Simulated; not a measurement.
Records of electronic-structure calculations.

```cif
data_zncu12
_symmetry_space_group_name_H-M 'P 1'
_symmetry_Int_Tables_number 1
_cell_length_a 2.5562
_cell_length_b 2.5562
_cell_length_c 72.6042
_cell_angle_alpha 90.000
_cell_angle_beta 90.000
_cell_angle_gamma 120.000
_cell_volume 410.84
loop_
_atom_site_label
_atom_site_type_symbol
_atom_site_fract_x
_atom_site_fract_y
_atom_site_fract_z
_atom_site_occupancy
Cu1 Cu 0.00000 0.00000 0.09641 1
Cu2 Cu 0.33333 0.66667 0.12516 1
Cu3 Cu 0.66667 0.33333 0.15391 1
Cu4 Cu 0.00000 0.00000 0.18265 1
Cu5 Cu 0.33333 0.66667 0.21140 1
Cu6 Cu 0.66667 0.33333 0.24014 1
Cu7 Cu 0.00000 0.00000 0.26889 1
Cu8 Cu 0.33333 0.66667 0.29764 1
Cu9 Cu 0.66667 0.33333 0.32638 1
Cu10 Cu 0.00000 0.00000 0.35513 1
Cu11 Cu 0.33333 0.66667 0.38388 1
Cu12 Cu 0.66667 0.33333 0.41262 1
Zn13 Zn 0.33333 0.66667 0.48149 1
Zn14 Zn 0.66667 0.33333 0.51851 1
Cu15 Cu 0.33333 0.66667 0.58738 1
Cu16 Cu 0.66667 0.33333 0.61612 1
Cu17 Cu 0.00000 0.00000 0.64487 1
Cu18 Cu 0.33333 0.66667 0.67362 1
Cu19 Cu 0.66667 0.33333 0.70236 1
Cu20 Cu 0.00000 0.00000 0.73111 1
Cu21 Cu 0.33333 0.66667 0.75986 1
Cu22 Cu 0.66667 0.33333 0.78860 1
Cu23 Cu 0.00000 0.00000 0.81735 1
Cu24 Cu 0.33333 0.66667 0.84609 1
Cu25 Cu 0.66667 0.33333 0.87484 1
Cu26 Cu 0.00000 0.00000 0.90359 1
_calc_subject 'Cu(111) / 5.0 Å / 2 layers Zn(0001) / 5.0 Å / Cu(111): current against voltage'
_calc_method 'plane-wave DFT, PBE, PAW files; density and current solved under bias between two reservoirs (Landauer), atoms on ideal sites; PAW set soft_1'
_calc_program 'unnamed code'
_calc_settings_of_one_run 'cutoff 420 eV, 9×9×1 k-mesh, Fermi-Dirac occupations, smearing width 0.1 eV, lead face Cu(111), film Zn(0001), film layers 2, gap left 5 Å, gap right 5 Å, PAW set soft 1'
_calc_cost '2 runs, 7 min in all on 4 threads of Intel Xeon Platinum 8559C (Emerald Rapids), shared host (the runs of this entry)'
_calc_notes 'The program’s warnings: xc potential rough in thin density. On every other k-point the current without the probe differs by up to 28 % (at 0.5 V), so the mesh isn’t converged.'
_calc_conductance_at_0_v_with_the_probe '4.2e13 S/m²'
_calc_current_density_at_0p5_v_with_the_probe '1.33e13 A/m²'
_calc_voltage_drop_at_0p5_v_with_the_probe '0.487 V'
```

[Logs are printed without paths, hosts, clocks, repeated set-up lines and the standing remarks that a program may print on its own settings, such as how far it seeks lower states.]

[Hosts, paths, dates, database ids (printed as entryN), source tags and the programs' standing remarks are cut or masked in the printed files.]
